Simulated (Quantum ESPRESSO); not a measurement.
# Ag (Fm-3m): coupling and resistivity with EPW, part 2 of 5

Aim: the electron–phonon coupling and the phonon-limited resistivity of Ag (Fm-3m), by Wannier interpolation to fine meshes.

Quantum ESPRESSO 7.5; DFT PBE, scalar-relativistic, plane waves, PseudoDojo 0.4.1 norm-conserving pseudopotentials.

So far. Step 2 (Relaxation): The volume ends at 17.80 Å³ an atom, +4.4 % from the start. Step 3 (Ground state): The Fermi level lies at 16.41 eV and the pressure is 0.22 GPa.

## (4) Phonons on the coarse mesh

ph.x gives the dynamical matrices and the changes of the potential on a coarse q mesh, which EPW interpolates.

ph.in reads:

```
phonons
 &inputph
    prefix='x',
    outdir='./tmp',
    tr2_ph=1.0d-14,
    fildyn='x.dyn',
    fildvscf='dvscf',
    ldisp=.true.,
    nq1=4,
    nq2=4,
    nq3=4,
    alpha_mix(1)=0.5,
    amass(1)=107.8682,
 /
```

The run is started by

```bash
> OMP_NUM_THREADS=1 mpirun -n 8 ph.x -nk 8 -in ph.in > ph.out
```

Output:

```text
[banner, memory and clock lines left out]
Program PHONON v.7.5

     ./tmp/x.save/

     IMPORTANT: XC functional enforced from input :
     Exchange-correlation= PBE
                           (   1   4   3   4   0   0   0)
     Any further DFT definition will be discarded
     Please, verify this is what you really want

     G-vector sticks info

     Reading collected, re-writing distributed wavefunctions in ./tmp/

     Dynamical matrices for ( 4, 4, 4)  uniform grid of q-points
     (   8 q-points):
       N         xq(1)         xq(2)         xq(3)
       1   0.000000000   0.000000000   0.000000000
       2   0.176776695   0.176776695  -0.176776695
       3  -0.353553391  -0.353553391   0.353553391
       4   0.353553391   0.000000000   0.000000000
       5  -0.176776695  -0.530330086   0.530330086
       6   0.000000000  -0.353553391   0.353553391
       7  -0.707106781   0.000000000   0.000000000
       8  -0.707106781   0.353553391   0.000000000

     Number and degeneracy of irreps per q-point
       N         xq(1)         xq(2)         xq(3)   N irreps
       1   0.000000000   0.000000000   0.000000000       1
        3
       2   0.176776695   0.176776695  -0.176776695       2
        1   2
       3  -0.353553391  -0.353553391   0.353553391       2
        1   2
       4   0.353553391   0.000000000   0.000000000       2
        1   2
       5  -0.176776695  -0.530330086   0.530330086       3
     No degeneracy
       6   0.000000000  -0.353553391   0.353553391       3
     No degeneracy
       7  -0.707106781   0.000000000   0.000000000       2
        1   2
       8  -0.707106781   0.353553391   0.000000000       2
        1   2

     Saving dvscf to file. Distribute only q points, not irreducible representations.

     Calculation of q =    0.0000000   0.0000000   0.0000000

     phonons

     bravais-lattice index     =            0
     lattice parameter (alat)  =       5.5380  a.u.
     unit-cell volume          =     120.1019 (a.u.)^3
     number of atoms/cell      =            1
     number of atomic types    =            1
     kinetic-energy cut-off    =      82.0000  Ry
     charge density cut-off    =     328.0000  Ry
     convergence threshold     =      1.0E-14
     beta                      =       0.5000
     number of iterations used =            4
     Exchange-correlation= PBE
                           (   1   4   3   4   0   0   0)

     celldm(1)=    5.53803  celldm(2)=    0.00000  celldm(3)=    0.00000
     celldm(4)=    0.00000  celldm(5)=    0.00000  celldm(6)=    0.00000

     crystal axes: (cart. coord. in units of alat)
               a(1) = (  0.0000  0.7071  0.7071 )
               a(2) = (  0.7071  0.0000  0.7071 )
               a(3) = (  0.7071  0.7071  0.0000 )

     reciprocal axes: (cart. coord. in units 2 pi/alat)
               b(1) = ( -0.7071  0.7071  0.7071 )
               b(2) = (  0.7071 -0.7071  0.7071 )
               b(3) = (  0.7071  0.7071 -0.7071 )

     Atoms inside the unit cell:

     Cartesian axes

     site n.  atom      mass           positions (alat units)
        1  Ag    107.8682   tau(    1) = (    0.00000    0.00000    0.00000  )

     Computing dynamical matrix for
                    q = (   0.0000000   0.0000000   0.0000000 )

     49 Sym.Ops. (with q -> -q+G )

     G cutoff =  254.8145  (  12039 G-vectors)     FFT grid: ( 32, 32, 32)

     number of k points=    72  Marzari-Vanderbilt smearing, width (Ry)=  0.0200

     PseudoPot. # 1 for Ag read from file:
     ./pseudo/Ag.upf
     Pseudo is Norm-conserving + core correction, Zval = 19.0
     Using radial grid of 1538 points,  6 beta functions with:
                l(1) =   0
                l(2) =   0
                l(3) =   1
                l(4) =   1
                l(5) =   2
                l(6) =   2

     Mode symmetry, O_h (m-3m)  point group:

     Atomic displacements:
     There are    1 irreducible representations

     Representation     1      3 modes -  To be done

     Alpha used in Ewald sum =   2.8000

     Representation #   1 modes #   1   2   3

     Self-consistent Calculation

     Pert. #  1: Fermi energy shift (Ry) =    -2.0680E-25    -1.2068E-36
     Pert. #  2: Fermi energy shift (Ry) =    -4.1359E-25    -2.1943E-37
     Pert. #  3: Fermi energy shift (Ry) =    -3.4466E-26     5.0154E-37

      thresh= 1.000E-02 alpha_mix =  0.500 |ddv_scf|^2 =  1.811E-05

     Pert. #  1: Fermi energy shift (Ry) =    -2.7573E-25     2.4489E-39
     Pert. #  2: Fermi energy shift (Ry) =     1.3786E-25     9.7958E-39
     Pert. #  3: Fermi energy shift (Ry) =     2.4126E-25    -1.9592E-39

      thresh= 4.255E-04 alpha_mix =  0.500 |ddv_scf|^2 =  4.327E-07

     Pert. #  1: Fermi energy shift (Ry) =     6.2039E-25     1.2245E-39
     Pert. #  2: Fermi energy shift (Ry) =    -3.4466E-25     4.8979E-39
     Pert. #  3: Fermi energy shift (Ry) =    -1.3786E-25    -9.7958E-40

      thresh= 6.578E-05 alpha_mix =  0.500 |ddv_scf|^2 =  4.990E-09

     Pert. #  1: Fermi energy shift (Ry) =     5.5145E-25    -1.5306E-40
     Pert. #  2: Fermi energy shift (Ry) =    -2.0680E-25     8.5713E-40
     Pert. #  3: Fermi energy shift (Ry) =    -3.4466E-26    -2.4489E-40

      thresh= 7.064E-06 alpha_mix =  0.500 |ddv_scf|^2 =  1.160E-10

     Pert. #  1: Fermi energy shift (Ry) =     7.5825E-25     7.6530E-42
     Pert. #  2: Fermi energy shift (Ry) =    -2.7573E-25     0.0000E+00
     Pert. #  3: Fermi energy shift (Ry) =     1.3786E-25    -3.8265E-42

      thresh= 1.077E-06 alpha_mix =  0.500 |ddv_scf|^2 =  7.421E-13

     Pert. #  1: Fermi energy shift (Ry) =     6.2039E-25    -9.5662E-42
     Pert. #  2: Fermi energy shift (Ry) =    -7.5825E-25     2.9894E-43
     Pert. #  3: Fermi energy shift (Ry) =     1.0340E-25     4.7831E-43

      thresh= 8.615E-08 alpha_mix =  0.500 |ddv_scf|^2 =  5.246E-14

     Pert. #  1: Fermi energy shift (Ry) =    -1.1029E-24    -3.8265E-42
     Pert. #  2: Fermi energy shift (Ry) =    -6.8932E-26     8.1911E-42
     Pert. #  3: Fermi energy shift (Ry) =    -1.3786E-25    -5.7397E-42

      thresh= 2.290E-08 alpha_mix =  0.500 |ddv_scf|^2 =  2.585E-16

     End of self-consistent calculation

     Convergence has been achieved

     Number of q in the star =    1
     List of q in the star:
          1   0.000000000   0.000000000   0.000000000

     Diagonalizing the dynamical matrix

     q = (    0.000000000   0.000000000   0.000000000 )

 **************************************************************************
     freq (    1) =       0.044830 [THz] =       1.495355 [cm-1]
     freq (    2) =       0.044830 [THz] =       1.495355 [cm-1]
     freq (    3) =       0.044830 [THz] =       1.495355 [cm-1]
[...]
thresh= 8.082E-06 alpha_mix =  0.500 |ddv_scf|^2 =  2.249E-10

      thresh= 1.500E-06 alpha_mix =  0.500 |ddv_scf|^2 =  5.472E-12

      thresh= 2.339E-07 alpha_mix =  0.500 |ddv_scf|^2 =  1.399E-14

      thresh= 1.183E-08 alpha_mix =  0.500 |ddv_scf|^2 =  2.366E-15

     End of self-consistent calculation

     Convergence has been achieved

     Representation #   2 modes #   2   3

     Self-consistent Calculation

      thresh= 1.000E-02 alpha_mix =  0.500 |ddv_scf|^2 =  7.933E-05

[...]
End of self-consistent calculation

     Convergence has been achieved

     Number of q in the star =    3
     List of q in the star:
          1  -0.707106781   0.000000000   0.000000000
          2   0.000000000   0.000000000  -0.707106781
          3   0.000000000  -0.707106781   0.000000000

     Diagonalizing the dynamical matrix

     q = (   -0.707106781   0.000000000   0.000000000 )

 **************************************************************************
     freq (    1) =       3.161738 [THz] =     105.464214 [cm-1]
     freq (    2) =       3.161738 [THz] =     105.464214 [cm-1]
     freq (    3) =       4.714839 [THz] =     157.270105 [cm-1]
 **************************************************************************

     Mode symmetry, D_4h(4/mmm) point group:

     freq (   1-   2) =        105.5  [cm-1]   --> E_u  X_5' M_5'
     freq (   3-   3) =        157.3  [cm-1]   --> A_2u X_4' M_4'

     Calculation of q =   -0.7071068   0.3535534   0.0000000

     G-vector sticks info

     Title:
     phonons

     bravais-lattice index     =            0
     lattice parameter (alat)  =       5.5380  a.u.
     unit-cell volume          =     120.1019 (a.u.)^3
     number of atoms/cell      =            1
     number of atomic types    =            1
     number of electrons       =        19.00
     number of Kohn-Sham states=           14
     kinetic-energy cutoff     =      82.0000  Ry
     charge density cutoff     =     328.0000  Ry
     Exchange-correlation= PBE
                           (   1   4   3   4   0   0   0)

     celldm(1)=   5.538026  celldm(2)=   0.000000  celldm(3)=   0.000000
     celldm(4)=   0.000000  celldm(5)=   0.000000  celldm(6)=   0.000000

     crystal axes: (cart. coord. in units of alat)
               a(1) = (   0.000000   0.707107   0.707107 )
               a(2) = (   0.707107   0.000000   0.707107 )
               a(3) = (   0.707107   0.707107   0.000000 )

     reciprocal axes: (cart. coord. in units 2 pi/alat)
               b(1) = ( -0.707107  0.707107  0.707107 )
               b(2) = (  0.707107 -0.707107  0.707107 )
               b(3) = (  0.707107  0.707107 -0.707107 )

     PseudoPot. # 1 for Ag read from file:
     ./pseudo/Ag.upf
     Pseudo is Norm-conserving + core correction, Zval = 19.0
     Using radial grid of 1538 points,  6 beta functions with:
[...]
l(5) =   2
                l(6) =   2

     atomic species   valence    mass     pseudopotential
     Ag               19.00   107.86820     Ag( 1.00)

     48 Sym. Ops., with inversion, found

   Cartesian axes

     site n.     atom                  positions (alat units)
         1        Ag     tau(   1) = (   0.0000000   0.0000000   0.0000000  )

     number of k points=   524  Marzari-Vanderbilt smearing, width (Ry)=  0.0200

     Number of k-points >= 100: set verbosity='high' to print them.

     Dense  grid:    12039 G-vectors     FFT dimensions: (  32,  32,  32)

     The potential is recalculated from file :
     ./tmp/_ph0/x.q_8/x.save/charge-density

     Starting wfcs are   10 atomic +    4 random wfcs

     Band Structure Calculation
     Davidson diagonalization with overlap

     ethr =  5.26E-11,  avg # of iterations = 14.5

     End of band structure calculation

     Number of k-points >= 100: set verbosity='high' to print the bands.

     the Fermi energy is    16.4066 ev

     Writing config to output data dir ./tmp/_ph0/x.q_8/x.save/ :
     XML data file

     phonons

     bravais-lattice index     =            0
     lattice parameter (alat)  =       5.5380  a.u.
     unit-cell volume          =     120.1019 (a.u.)^3
     number of atoms/cell      =            1
     number of atomic types    =            1
     kinetic-energy cut-off    =      82.0000  Ry
     charge density cut-off    =     328.0000  Ry
     convergence threshold     =      1.0E-14
     beta                      =       0.5000
     number of iterations used =            4
     Exchange-correlation= PBE
                           (   1   4   3   4   0   0   0)

     celldm(1)=    5.53803  celldm(2)=    0.00000  celldm(3)=    0.00000
     celldm(4)=    0.00000  celldm(5)=    0.00000  celldm(6)=    0.00000

     crystal axes: (cart. coord. in units of alat)
               a(1) = (  0.0000  0.7071  0.7071 )
               a(2) = (  0.7071  0.0000  0.7071 )
               a(3) = (  0.7071  0.7071  0.0000 )

     reciprocal axes: (cart. coord. in units 2 pi/alat)
               b(1) = ( -0.7071  0.7071  0.7071 )
               b(2) = (  0.7071 -0.7071  0.7071 )
               b(3) = (  0.7071  0.7071 -0.7071 )

     Atoms inside the unit cell:

     Cartesian axes

     site n.  atom      mass           positions (alat units)
        1  Ag    107.8682   tau(    1) = (    0.00000    0.00000    0.00000  )

     Computing dynamical matrix for
                    q = (  -0.7071068   0.3535534   0.0000000 )

      8 Sym.Ops. (no q -> -q+G )

     G cutoff =  254.8145  (  12039 G-vectors)     FFT grid: ( 32, 32, 32)

     number of k points=   524  Marzari-Vanderbilt smearing, width (Ry)=  0.0200

     PseudoPot. # 1 for Ag read from file:
     ./pseudo/Ag.upf
     Pseudo is Norm-conserving + core correction, Zval = 19.0
     Using radial grid of 1538 points,  6 beta functions with:
                l(1) =   0
                l(2) =   0
                l(3) =   1
                l(4) =   1
                l(5) =   2
                l(6) =   2

     Mode symmetry, D_2d (-42m) point group:

     Atomic displacements:
     There are    2 irreducible representations

     Representation     1      1 modes -  To be done

     Representation     2      2 modes -  To be done

     Alpha used in Ewald sum =   2.8000

     Representation #   1 mode #   1

     Self-consistent Calculation

[...]
End of self-consistent calculation

     Convergence has been achieved

     Representation #   2 modes #   2   3

     Self-consistent Calculation

      thresh= 1.000E-02 alpha_mix =  0.500 |ddv_scf|^2 =  2.095E-04

      thresh= 1.448E-03 alpha_mix =  0.500 |ddv_scf|^2 =  8.811E-06

      thresh= 2.968E-04 alpha_mix =  0.500 |ddv_scf|^2 =  1.128E-07

      thresh= 3.359E-05 alpha_mix =  0.500 |ddv_scf|^2 =  1.212E-09

      thresh= 3.482E-06 alpha_mix =  0.500 |ddv_scf|^2 =  1.466E-11

      thresh= 3.829E-07 alpha_mix =  0.500 |ddv_scf|^2 =  1.209E-12

      thresh= 1.100E-07 alpha_mix =  0.500 |ddv_scf|^2 =  1.899E-14

      thresh= 1.378E-08 alpha_mix =  0.500 |ddv_scf|^2 =  1.592E-16

     End of self-consistent calculation

     Convergence has been achieved

     Number of q in the star =    6
     List of q in the star:
          1  -0.707106781   0.353553391  -0.000000000
          2   0.707106781   0.000000000   0.353553391
          3   0.707106781   0.000000000  -0.353553391
          4   0.707106781  -0.353553391   0.000000000
          5   0.353553391   0.000000000  -0.707106781
          6  -0.353553391  -0.000000000   0.707106781

     Diagonalizing the dynamical matrix

     q = (   -0.707106781   0.353553391   0.000000000 )

 **************************************************************************
     freq (    1) =       3.005112 [THz] =     100.239736 [cm-1]
     freq (    2) =       3.901615 [THz] =     130.143861 [cm-1]
     freq (    3) =       3.901615 [THz] =     130.143861 [cm-1]
 **************************************************************************

     Mode symmetry, D_2d (-42m) point group:

     freq (   1-   1) =        100.2  [cm-1]   --> B_2  X_3  W_2
     freq (   2-   3) =        130.1  [cm-1]   --> E    X_5  W_3
```

Wall time 18 min (8 MPI ranks of Arm Neoverse N1, shared host); 2.4 h of CPU time.

Numbers from this step:

```yaml
lowest_frequency_off_the_zone_centre: 48.79 cm⁻¹
largest_magnitude_of_the_acoustic_modes_at_the_zone_centre_before_the_sum_rule: 1.495 cm⁻¹
```

Frequencies at the irreducible wavevectors:

| q1 | q2 | q3 | star | mode 1 (cm⁻¹) | mode 2 (cm⁻¹) | mode 3 (cm⁻¹) |
| --- | --- | --- | --- | --- | --- | --- |
| 0 | 0 | 0 | 1 | 1.5 | 1.5 | 1.5 |
| 0 | 0 | 0.25 | 8 | 48.8 | 48.8 | 114.5 |
| 0 | 0 | 0.5 | 4 | 70.9 | 70.9 | 160.2 |
| 0 | 0.25 | 0.25 | 6 | 74 | 74 | 116.5 |
| 0 | 0.25 | 0.5 | 24 | 88.1 | 102.7 | 146.2 |
| 0 | 0.25 | -0.25 | 12 | 69.7 | 104.3 | 137.5 |
| 0 | 0.5 | 0.5 | 3 | 105.5 | 105.5 | 157.3 |
| 0.25 | 0.5 | -0.25 | 6 | 100.2 | 130.1 | 130.1 |

The lowest mode off the zone centre lies at 48.8 cm⁻¹ and the highest of all solved modes at 160 cm⁻¹, so the solved wavevectors are stable. The acoustic modes at the centre lie within 1.5 cm⁻¹ of zero before the sum rule is imposed.

## (5) Bands for the check

Bands on a path serve later as the test of the Wannier interpolation; inside the frozen window, points that lie on the coarse mesh match by construction, and those between them test it.

bands.in reads:

```
 &control
    calculation='bands',
    prefix='x',
    outdir='./tmp',
    pseudo_dir='./pseudo',
    verbosity='high',
 /
 &system
    ibrav=0,
    nat=1,
    ntyp=1,
    ecutwfc=82.0,
    occupations='smearing',
    smearing='mv',
    degauss=0.02,
    nbnd=32,
 /
 &electrons
    conv_thr=1.0d-10,
 /
ATOMIC_SPECIES
 Ag    107.8682  Ag.upf
CELL_PARAMETERS angstrom
     0.000000000    2.072245200    2.072245200
     2.072245200    0.000000000    2.072245200
     2.072245200    2.072245200    0.000000000
ATOMIC_POSITIONS crystal
 Ag     0.000000000   0.000000000   0.000000000
K_POINTS crystal
41
 0.37500000 0.37500000 0.75000000 0.02439024
 0.34821429 0.34821429 0.69642857 0.02439024
 0.32142857 0.32142857 0.64285714 0.02439024
 0.29464286 0.29464286 0.58928571 0.02439024
[the list of k-points goes on]
```

The run is started by

```bash
> OMP_NUM_THREADS=1 mpirun -n 8 pw.x -nk 8 -in bands.in > bands.out
```

Output:

```text
[banner, memory and clock lines left out]
[...]
number of Kohn-Sham states=           32
```

It took 4.7 s on 8 MPI ranks; 37 s of CPU time.

## (6) States on the coarse mesh

Wannier functions need the states on a full uniform k mesh, and the couplings need it to be a multiple of the q mesh.

nscf.in reads:

```
 &control
    calculation='nscf',
    prefix='x',
    outdir='./tmp',
    pseudo_dir='./pseudo',
    verbosity='high',
 /
 &system
    ibrav=0,
    nat=1,
    ntyp=1,
    ecutwfc=82.0,
    occupations='smearing',
    smearing='mv',
    degauss=0.02,
    nbnd=32,
 /
 &electrons
    conv_thr=1.0d-11,
 /
ATOMIC_SPECIES
 Ag    107.8682  Ag.upf
CELL_PARAMETERS angstrom
     0.000000000    2.072245200    2.072245200
     2.072245200    0.000000000    2.072245200
     2.072245200    2.072245200    0.000000000
ATOMIC_POSITIONS crystal
 Ag     0.000000000   0.000000000   0.000000000
K_POINTS crystal
512
 0.00000000 0.00000000 0.00000000 0.00195312
 0.00000000 0.00000000 0.12500000 0.00195312
 0.00000000 0.00000000 0.25000000 0.00195312
 0.00000000 0.00000000 0.37500000 0.00195312
[the list of k-points goes on]
```

The run is started by

```bash
> OMP_NUM_THREADS=1 mpirun -n 8 pw.x -nk 8 -in nscf.in > nscf.out
```

Output:

```text
[banner, memory and clock lines left out]
[...]
number of Kohn-Sham states=           32
     the Fermi energy is    16.3461 ev
```

It took 41 s on 8 MPI ranks; 5.5 min of CPU time.

Numbers from this step:

```
Fermi energy : 16.35 eV
```

(Continued in part 3 of 5.)

[The logs of pw.x and epw.x are selected lines.]

[Logs are printed without paths, hosts, clocks, repeated set-up lines and the standing remarks that a program may print on its own settings, such as how far it seeks lower states.]

[Hosts, paths, dates, database ids (printed as entryN), source tags and the programs' standing remarks are cut or masked in the printed files.]
